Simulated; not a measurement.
# How the smearing shapes the phonons of Al-Pd-Al stack of (100) layers

Aim: see how the phonons of Al-Pd-Al stack of (100) layers along the first symmetry line respond to the electronic smearing. The first relaxation steps of the session are not shown, so no cell shown is the starting entry, unless a step says so.

Program: an electronic-structure code. Level of theory: DFT PBEsol, scalar-relativistic, plane waves, PAW; PAW set soft_1. Results are calculated unless marked as measured.

## 1. The cell after earlier relaxation steps

The cell holds 3 atoms: 2 Al and 1 Pd. Cell: a = 2.781 Å, b = 2.781 Å, c = 31.580 Å, α = 90.0°, β = 90.0°, γ = 90.0°. Vacuum lies along c.

## 2. Relaxing tightly for phonons

Residual forces and stress shift phonon frequencies, so the cell is relaxed again, with tight thresholds and the mesh and smearing of this input. Earlier relaxation steps are not shown.

input.yaml reads:

```yaml
crystal:
  lattice:
    - [2.7811818465, 0.0, 0.0]
    - [0.0, 2.7811818465, 0.0]
    - [0.0, 0.0, 31.5799999848]
  atoms:
    - { symbol: Al, position: [0.0, 0.0, 0.1789762757] }
    - { symbol: Pd, position: [0.5, 0.5, 0.2357504751] }
    - { symbol: Al, position: [0.0, 0.0, 0.2925246745] }
  periodic: [true, true, false]
kpoints:
  mp_grid: { grid: [9, 9, 1] }
hamiltonian:
  xc: pbesol
  pseudopotentials: { kind: paw, paw: { folder: soft_1 }, xc_functional: pbe }
scf:
  occupations: { method: methfessel_paxton, width: 0.2 }
output:
  forces: true
  stress: true
  eigenvalues: true
relax:
  adjacent_minimum: "off"
  f_tol: 0.001
  max_steps: 60
  cell: { stress_2d_tol: 0.002 }
```

Launch:

```
$ dft run input.yaml --threads 4 --pin off --max-ram 12288MiB --backend cpu --events-out ev --progress --plain --runs-dir out
```

Numbers of over 12 decimals in the logs are rounded to 6 here.

Log:

```text
[the first part of the log is left out]
  E_vpaw       = -433.864691  (= ΣTr[D̂ρ^β])
  E_aug_tail   = 0.000210  (compensation charges beyond the density's cutoff)
  E_ewald      = 19068.157959
  E_core_change = 0.340803  (= ΣΔE_core)
  E_smearing   = 0.002960  (= −TS)
  E_closure    = 0.000000  (closes the sum)
  Σ components = -7955.911876   (vs F -7955.911876, Δ=0.00e0)
--- Forces (eV/Å), atoms counted from 1 ---
  atom   1  Al     0.00000000     0.00000000    -0.00003569
  atom   2  Pd     0.00000000     0.00000000     0.00000000
  atom   3  Al    -0.00000000     0.00000000     0.00003569
  max |Σ_I F_I| component: 0.00e0 eV/Å
--- 2D stress c σ (N/m, compression-positive) ---
        0.000511      -0.000000      -0.000000
       -0.000000       0.000511       0.000000
       -0.000000       0.000000       0.000000
  P = ½ c Tr σ = 0.0005 N/m
--- Band table (eV; the first three rows and the last of 15) ---
  k-point 0: bands = ["-89.5080", "-55.3014", "-55.2032", "-55.2032", "-14.0992", "-11.6882", "-9.8755", "-9.6268", "-7.6089", "-7.6089", "-6.7440", "-6.0357", "-4.4034", "-0.5481 (-0.5508°)", "-0.1745", "0.5640"]
  k-point 1: bands = ["-89.5068", "-55.2998", "-55.2194", "-55.2018", "-13.8568", "-11.5645", "-9.7268", "-9.5029", "-7.7758", "-7.5790", "-6.9109", "-5.9234", "-4.0934", "-0.3485 (-0.3509°)", "0.0513", "0.6557"]
  k-point 2: bands = ["-89.5039", "-55.2958", "-55.2603", "-55.1984", "-13.1545", "-11.2575", "-9.4643", "-9.0689", "-8.0134", "-7.5021", "-7.2998", "-5.5905", "-3.4206", "-1.8896", "-0.2205", "0.2447"]
  k-point 14: bands = ["-89.4891", "-55.3226", "-55.3224", "-55.2756", "-10.9956", "-9.6872", "-9.5666", "-7.8899", "-6.3682", "-6.1041", "-4.9858", "-3.5724", "-2.1627", "-1.8248", "-1.7825", "-0.5217"]
  ° read free of the cell's end (the report's vacuum.weakly_bound_levels)
--- Relaxed structure (9 steps of the walk, 9 accepted, 2 SCFs on fresh bases) ---
  F+E_penalty+E_count = -7955.91187602 eV   max|allowed force component| = 3.569e-5 eV/Å   (the final SCF, on the basis selected at the relaxed cell)
  cell:  # Å, volume = 263.0806 Å³
    - [2.886279, 0, 0]
    - [0, 2.886279, 0]
    - [0, 0, 31.5799999848]
  atoms:
    - { symbol: Al, position: [0, 0, 0.183715] }
    - { symbol: Pd, position: [0.500000, 0.500000, 0.235750] }
    - { symbol: Al, position: [0, 0, 0.287786] }
```

The job ended after 18 s (4 threads of Arm Neoverse V1, shared host; peak memory 0.53 GiB).

Relaxation path:

| step | energy less that of the first step (eV) | largest force component (eV/Å) | volume (Å³) |
| --- | --- | --- | --- |
| 1 | 0.0000 | 0.0676 | 244.27 |
| 2 | -0.0060 | 0.0722 | 246.88 |
| 3 | -0.0138 | 0.4751 | 264.56 |
| 4 | -0.0255 | 0.1947 | 256.51 |
| 5 | -0.0378 | 0.0751 | 267.76 |
| 6 | -0.0435 | 0.0213 | 262.64 |
| 7 | -0.0436 | 0.0045 | 263.10 |
| 8 | -0.0436 | 0.0003 | 263.01 |
| 9 | -0.0445 | 0.0001 | 263.01 |
| 10 | -0.0445 | 0.0000 | 263.08 |
| 11 | -0.0445 | 0.0000 | 263.08 |

The log counts 2 steps on a newly chosen plane-wave basis, not all of them marked here; energy and pressure can jump at such steps.

| cell as run | before | after | change |
| --- | --- | --- | --- |
| a (Å) | 2.781 | 2.886 | +3.8 % |
| b (Å) | 2.781 | 2.886 | +3.8 % |

The atoms that moved most (Å, along periodic axes as changes of fractional coordinates times the final cell, across vacuum about the mean position):

| atom | dx | dy | dz | length |
| --- | --- | --- | --- | --- |
| Al1 | 0.000 | 0.000 | 0.150 | 0.150 |
| Al3 | 0.000 | 0.000 | -0.150 | 0.150 |

The relaxed structure:

```xyz
3
Lattice="2.8863 0.0000 0.0000 0.0000 2.8863 0.0000 0.0000 0.0000 31.5800" Properties=species:S:1:pos:R:3
Al    0.0000    0.0000    5.8017
Pd    1.4431    1.4431    7.4450
Al    0.0000    0.0000    9.0883
```

This step gave:

```
metallic on mesh  : yes
gap on the k-mesh : 0 eV
```

The relaxation ends with a largest force component of 3.6e-5 eV/Å.

## 3. Wavevectors along a line: Fermi–Dirac smearing of 0.1 eV

Each wavevector is solved by itself, so no interpolation smooths a dip of the branch.

input.yaml reads:

```yaml
crystal:
  lattice:
    - [2.8862793373, 0.0, 0.0]
    - [0.0, 2.8862793373, 0.0]
    - [0.0, 0.0, 31.5799999848]
  atoms:
    - { symbol: Al, position: [0.0, 0.0, 0.1837152081] }
    - { symbol: Pd, position: [0.5, 0.5, 0.2357504751] }
    - { symbol: Al, position: [0.0, 0.0, 0.2877857421] }
  periodic: [true, true, false]
kpoints:
  mp_grid: { grid: [16, 16, 1] }
hamiltonian:
  xc: pbesol
  pseudopotentials: { kind: paw, paw: { folder: soft_1 }, xc_functional: pbe }
scf:
  occupations: { method: fermi_dirac, width: 0.1 }
output:
  eigenvalues: true
phonons:
  method: dfpt
  qpoints:
    - [0, 0, 0]
    - [0.0, 0.0625, 0.0]
    - [0.0, 0.1875, 0.0]
    - [0.0, 0.3125, 0.0]
    - [0.0, 0.4375, 0.0]
```

Log:

```text
Warning: crystal.symmetry: narrowed to the stabiliser of the run's FFT grids — unitary ops 16 → 8. A phonons.method: dfpt run fills in the rows of the dynamical matrix that it does not solve by its symmetry operations, which is exact only for operations that map its FFT grids onto themselves: filled in by any other, the frequencies could depend on the order in which like atoms are typed, or, by more than the grids' own error, on where the crystal sits among the grids' points. Excluded: 8 operations. The run can therefore solve more perturbations, solve them on more k-points, or both, and cost more. [rest of the remark cut]
[...]
Crystal: 3 atoms, lattice volume = 263.081 Å³
Basis set: ecut = 420 eV, 5117 PW (Γ), exchange–correlation on 40×40×432 points (8 copies of the dense FFT grid, shifted against one another)
Bands: 16, of which v1, the nominal top of the filled ones, is band 12 counted from 1 (11 counted from 0)
Symmetry: 16 space group operations
k-points: 45 of 256 (irreducible under 8 space group operations)
[...]
SCF iter   1: F=—  HF=-7959.003145 eV  |F-HF|=—  |Δ(HF+E_count)|=         —  Δρ=7.84e-2  dr2=2.53e1  ethr=3.10e-3  ⟨swp⟩=14.7  Hψ=7259  notcnv=0
[...]
SCF iter  12: F=-7955.912285 eV  HF=-7955.912285 eV  |F-HF|=2.91e-11  |Δ(HF+E_count)|=  3.41e-10  Δρ=2.87e-8  dr2=2.58e-12  ethr=1.00e-12  ⟨swp⟩=13.2  Hψ=5620  notcnv=0
SCF 1 converged in 12 iterations: F = -7955.912285 eV  dr2 = 2.58e-12
[...]
NSCF: frozen V_eff on 45 k-points
[...]
DFPT response loops at q = (0, 0, 0) (fractional): preconditioner auto → none (partly filled bands, converged f_vac=0.744); β = 0.50; Broyden in place of MSR1
[...]
SCF converged after 12 iterations
Free energy (F): -7955.912285 eV
[...]
Internal energy: -7955.852557 eV  (E = F + TS)
E sigma→0 (E₀):  -7955.882421 eV
Entropy (-TS):   -0.059728 eV (-19.909 meV/atom)
Fermi energy:    -4.394278 eV
[...]
--- Band table (eV; the first three rows and the last of 45) ---
  k-point 0: bands = [... 8 lower, -7.7002, -7.7002, -6.8356, -6.0925, -4.4462, -0.5648 (-0.5673°), -0.1844, 0.5565]
  k-point 1: bands = [... 8 lower, -7.7584, -7.6905, -6.8907, -6.0567, -4.3431, -0.5014 (-0.5038°), -0.1124, 0.6228]
  k-point 2: bands = [... 8 lower, -7.8984, -7.6628, -7.0426, -5.9500, -4.0632, -0.3142 (-0.3163°), 0.0998, 0.2754]
  k-point 44: bands = [... 8 lower, -5.8552, -5.6628, -5.6628, -2.8849, -1.9950, -1.9156, -1.9156, -1.5082]
  ° read free of the cell's end (the report's vacuum.weakly_bound_levels)
--- Phonons (Γ-DFPT): 6 representative perturbations + reference (Σ response iterations 25) ---
  ASR residual: 2.985e-4 → 0.000e0 eV/Å²; symmetrization residual: 2.549e-6 eV/Å²
  The last average, over the group as it would stand without the narrowing to the FFT grids, took up to 2.687e-6 eV/Å² of the zone centre's force constants
  ASR residual per site (eV/Å²): 2.49e-5 2.98e-4 2.95e-5
  Γ frequencies (cm⁻¹): 0.00 0.00 0.00 159.11 163.37 163.37 175.98 175.98 227.93
  non-analytic LO–TO correction: not included (Born effective charges unavailable; polar crystals: no LO–TO splitting at Γ)
--- Phonons (arbitrary-q DFPT): 5 explicit q-points ---
  q = [0, 0, 0] (of the zone-centre solve; hermiticity 1.25e-6, symmetrization 8.70e-12, taken by the last average 6.59e-7): -0.00 0.00 0.00 159.11 163.37 163.37 175.98 175.98 227.93
  q = [0, 0.0625, 0] (9 solved perturbations on 144 of 256 k-point pairs; hermiticity 9.07e-7, symmetrization 2.44e-9, taken by the last average 9.68e-7): -6.12 10.43 21.33 150.92 162.45 175.06 175.93 179.67 226.67
[...]
sum rule: each row above includes the acoustic sum rule's correction from the zone centre's row sums; it moved no ω² by more than (0.87 cm⁻¹)²
```

Elapsed: 9.6 min, on 4 threads; peak memory 1.6 GiB; 38 min of CPU time.

Each wavevector solved by linear response. Frequency against |q| along the line; 7 of 9 lines:

| \|q\| along the line (Å⁻¹) | mode 1 (cm⁻¹) | mode 2 (cm⁻¹) | mode 3 (cm⁻¹) | mode 4 (cm⁻¹) | mode 5 (cm⁻¹) | mode 6 (cm⁻¹) | mode 7 (cm⁻¹) |
| --- | --- | --- | --- | --- | --- | --- | --- |
| 0.000 | 0 | 0 | 0 | 159 | 163 | 163 | 176 |
| 0.136 | -6.12 | 10.4 | 21.3 | 151 | 162 | 175 | 176 |
| 0.408 | -45.1 | 29.8 | 59.1 | 143 | 156 | 169 | 199 |
| 0.680 | -88.3 | 82.2 | 82.7 | 149 | 150 | 163 | 216 |
| 0.952 | -116 | 82.5 | 108 | 145 | 152 | 161 | 225 |

## 4. Phonons along a line: Fermi–Dirac smearing of 0.25 eV

The smearing blurs the Fermi surface that screens the phonons; a Fermi–Dirac width is an electronic temperature.

input.yaml, as its differences from that of step 3:

```diff
@@ -16,3 +16,3 @@
 scf:
-  occupations: { method: fermi_dirac, width: 0.1 }
+  occupations: { method: fermi_dirac, width: 0.25 }
 output:
```

Wider smearing eases the sum over k-points of a metal but moves the result away from its zero-temperature value.

Log:

```text
[...]
band count auto-derived: 19 (N_el = 24.0; filled up to band 12; 16 by the electrons, moments and atoms)
[...]
Crystal: 3 atoms, lattice volume = 263.081 Å³
Basis set: ecut = 420 eV, 5117 PW (Γ), exchange–correlation on 40×40×432 points (8 copies of the dense FFT grid, shifted against one another)
Bands: 19, of which v1, the nominal top of the filled ones, is band 12 counted from 1 (11 counted from 0)
Symmetry: 16 space group operations
k-points: 45 of 256 (irreducible under 8 space group operations)
[...]
SCF iter   1: F=—  HF=-7959.175363 eV  |F-HF|=—  |Δ(HF+E_count)|=         —  Δρ=7.65e-2  dr2=2.38e1  ethr=3.10e-3  ⟨swp⟩=13.6  Hψ=8187  notcnv=0
[...]
SCF iter  11: F=-7956.068387 eV  HF=-7956.068387 eV  |F-HF|=8.73e-11  |Δ(HF+E_count)|=  8.18e-10  Δρ=2.89e-8  dr2=3.59e-12  ethr=1.00e-12  ⟨swp⟩=16.9  Hψ=7560  notcnv=0
SCF 1 converged in 11 iterations: F = -7956.068387 eV  dr2 = 3.59e-12
[...]
WARN: eigensolver did not converge (k=8): 1 band(s) unlocked after 3 eigensolves, warm-restarted (20 sweeps on the last) at ethr=1.20e-12 eV (storage-precision floor; scheduled 1.00e-12 eV) (lowest unlocked band 18, counted from 0; max residual 4.60e-6 eV among the unlocked bands, 4.60e-6 eV over every band; other slots of this pass that fall short are told together in one closing line; warning suppressed until the next SCF loop or pass starts)
WARN: eigensolver did not converge in 2 slots of this pass, the one above among them; of largest residual over every band (k=23): 1 band(s) unlocked (lowest unlocked band 18, counted from 0; max residual 4.39e-5 eV among the unlocked bands, 4.39e-5 eV over every band); of lowest unlocked band (k=8): band 18
[...]
SCF converged after 11 iterations
Free energy (F): -7956.068387 eV
[...]
Internal energy: -7955.702717 eV  (E = F + TS)
E sigma→0 (E₀):  -7955.885552 eV
Entropy (-TS):   -0.365670 eV (-121.890 meV/atom)
Fermi energy:    -4.463365 eV
[...]
--- Band table (eV; the first three rows and the last of 45) ---
  k-point 0: bands = [... 8 lower, -7.8185, -7.8185, -6.9605, -6.1661, -4.5003, -0.5940 (-0.5963°), -0.2050 (-0.2235°), 0.5430, ... 3 higher]
  k-point 1: bands = [... 8 lower, -7.8751, -7.8089, -7.0152, -6.1301, -4.3978, -0.5308 (-0.5330°), -0.1329 (-0.1516°), 0.6091, ... 3 higher]
  k-point 2: bands = [... 8 lower, -8.0110, -7.7814, -7.1664, -6.0227, -4.1192, -0.3446 (-0.3465°), 0.0792 (0.0604°), 0.2001 (0.1991°), ... 3 higher]
  k-point 44: bands = [... 8 lower, -5.9885, -5.7400, -5.7400, -2.9452, -2.0607, -1.9878, -1.9878, -1.5804, ... 3 higher]
  ° read free of the cell's end (the report's vacuum.weakly_bound_levels)
[...]
ASR residual: 2.472e-4 → 0.000e0 eV/Å²; symmetrization residual: 1.029e-6 eV/Å²
[...]
ASR residual per site (eV/Å²): 3.47e-5 2.47e-4 3.03e-5
  Γ frequencies (cm⁻¹): 0.00 0.00 0.00 164.45 164.45 169.16 177.73 177.73 226.06
[...]
--- Phonons (arbitrary-q DFPT): 5 explicit q-points ---
[...]
```

Wall time 9.9 min (4 threads); peak memory 1.8 GiB.

Each wavevector solved by linear response. The frequency by |q| along the line; 7 of 9 lines:

| \|q\| along the line (Å⁻¹) | mode 1 (cm⁻¹) | mode 2 (cm⁻¹) | mode 3 (cm⁻¹) | mode 4 (cm⁻¹) | mode 5 (cm⁻¹) | mode 6 (cm⁻¹) | mode 7 (cm⁻¹) |
| --- | --- | --- | --- | --- | --- | --- | --- |
| 0.000 | 0 | 0 | 0 | 164 | 164 | 169 | 178 |
| 0.136 | -5.31 | 10.7 | 21.3 | 159 | 164 | 177 | 179 |
| 0.408 | -38.0 | 38.3 | 59.4 | 152 | 158 | 171 | 201 |
| 0.680 | -79.8 | 82.6 | 83.8 | 152 | 156 | 164 | 216 |
| 0.952 | -105 | 89.9 | 107 | 148 | 160 | 162 | 226 |

Against step 3 (now smearing width 0.25 eV), the free energy moves by -52.0 meV an atom.

[end of part 1 of 2]

[Logs are printed without paths, hosts, clocks, repeated set-up lines and the standing remarks that a program may print on its own settings, such as how far it seeks lower states.]

[Hosts, paths, dates, database ids (printed as entryN), source tags and the programs' standing remarks are cut or masked in the printed files.]
